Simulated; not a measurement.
## Random zinc-blende (B, In, Al)As solid solution (64 atoms): a reference run and its variants

The cell holds 64 atoms: 10 B, 32 As, 11 Al and 11 In. Its edges and angles: a = 10.998 Å, b = 10.998 Å, c = 10.998 Å, α = 90.0°, β = 90.0°, γ = 90.0°. It derives from BAs and InAs and AlAs. Zinc-blende lattice (a = 5.499 Å, the mean of the end members), 2 x 2 x 2 cells, metal sites filled at random with 10 B, 11 In, 11 Al; every coordinate displaced by a Gaussian of 0.05 Å.

Geometry: as built.

Reference run: Kohn-Sham DFT, PBE, PAW (set soft_2), plane waves, cutoff 420 eV, Γ point, gaussian smearing of 0.05 eV.

```
r.m.s. force component                           : 1.71 eV/Å
pressure                                         : 11.01 GPa
gap (highest filled to lowest empty level) : 0.7886 eV
SCF cycles                                       : 8
time                                             : 9.5 s on 4 threads of AMD EPYC 9R45, shared host
```

Variants, in no order:
A. own harder PAW set (900 eV)
B. functional revPBE
C. functional PBEsol
D. cutoff 500 eV

**Question.** Rank the variants by how far their forces lie from the reference's, least first.

D, A, B, C.

```csv
variant,"Δ force, r.m.s. (meV/Å)",share of r.m.s. force (%)
D. cutoff 500 eV,0.369,0.0216
A. own harder PAW set (900 eV),1.93,0.113
B. functional revPBE,23.1,1.35
C. functional PBEsol,72.0,4.21
```

[Logs are printed without paths, hosts, clocks, repeated set-up lines and the standing remarks that a program may print on its own settings, such as how far it seeks lower states.]

[Hosts, paths, dates, database ids (printed as entryN), source tags and the programs' standing remarks are cut or masked in the printed files.]
